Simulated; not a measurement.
## 1T-MnBr2 under 2H-WTe2, AC: dipole of the cell against applied field, fitted and tested on a withheld row

System: 1T-MnBr2 under 2H-WTe2, AC, 2 Br, 1 Mn, 2 Te and 1 W in the cell. Cell as run: a = 3.573, b = 3.573, c = 28.060 Å, angles 90.0, 90.0, 120.0°, 6 atoms. From the study “Stack of 1T-MnBr2 under 2H-WTe2, shifted by two thirds of the diagonal in a perpendicular field”.

Method: plane-wave DFT, LDA+U, built-in PAW; response to a field along the normal, atoms held. The program's warnings: stability check not made and xc potential rough in thin density. Semilocal functionals give gaps that are too small, and excitons are not included. Spin-orbit coupling is left out, which matters for the bands of elements this heavy.

Results; the value marked ? is withheld:

```csv
applied field (V/Å),dipole of the cell (e·Å)
-0.05,-0.0432
0,-0.0095
0.05,?
0.1,0.0581
0.2,0.1257
0.3,0.1938
```

What dipole of the cell should the row at applied field = 0.05 V/Å hold? Fit a suitable law to the other rows.

**Law.** In a weak field the induced dipole is proportional to the field, so the points should lie on a straight line whose intercept is the permanent dipole. In symbols, p = c0 + c1 F, with dipole of the cell in e·Å.

**Fit.** Least squares on 5 rows: the means are 0.11 for F and 0.06498 for the value; the sums about the means are Sxx = 0.082 and Sxy = 0.055511. So c1 = Sxy/Sxx = 0.676963 and c0 = 0.06498 − c1 × 0.11 = -0.009486.

| applied field (V/Å) | computed | fit | computed − fit |
| --- | --- | --- | --- |
| -0.05 | -0.0432 | -0.04333 | 0.00013 |
| 0 | -0.0095 | -0.00949 | -0.00001 |
| 0.1 | 0.0581 | 0.05821 | -0.00011 |
| 0.2 | 0.1257 | 0.12591 | -0.00021 |
| 0.3 | 0.1938 | 0.19360 | 0.00020 |

The slope, 0.677 e Å²/V, is the response of the cell; times 14.40 eV Å it is a polarisability volume α of 9.75 Å³. Over the cell's area of 11.06 Å², 4πα/A = 11.1 Å, which in a slab model is d (1 − 1/ε).

**Prediction.** At applied field = 0.05 V/Å the law predicts 0.02436 e·Å. The computed value is 0.0243 e·Å, within one unit of its last digit of the prediction. The row lies between fitted rows, so this is an interpolation. The miss is of the size of the rounding of the printed values.

Wall times in the study that this comes from, which may hold more runs than are used here (LDA+U, spin-polarised, MnTe2WBr2, 6 atoms, k-mesh 18×18×1, cutoff 420 eV), all on 4 threads of Intel Xeon Platinum 8488C (Sapphire Rapids), shared host:

| run | runs | wall time |
| --- | --- | --- |
| SCF, bands and DOS | 2 | 59 to 62 s each |
| SCF and bands | 4 | 47 to 48 s each |

[Logs are printed without paths, hosts, clocks, repeated set-up lines and the standing remarks that a program may print on its own settings, such as how far it seeks lower states.]

[Hosts, paths, dates, database ids (printed as entryN), source tags and the programs' standing remarks are cut or masked in the printed files.]

[Maps of the electrostatic potential energy from the program leave out the sawtooth potential of an applied field or a dipole correction, so their vacuum need not be flat; planar profiles and work functions include it.]
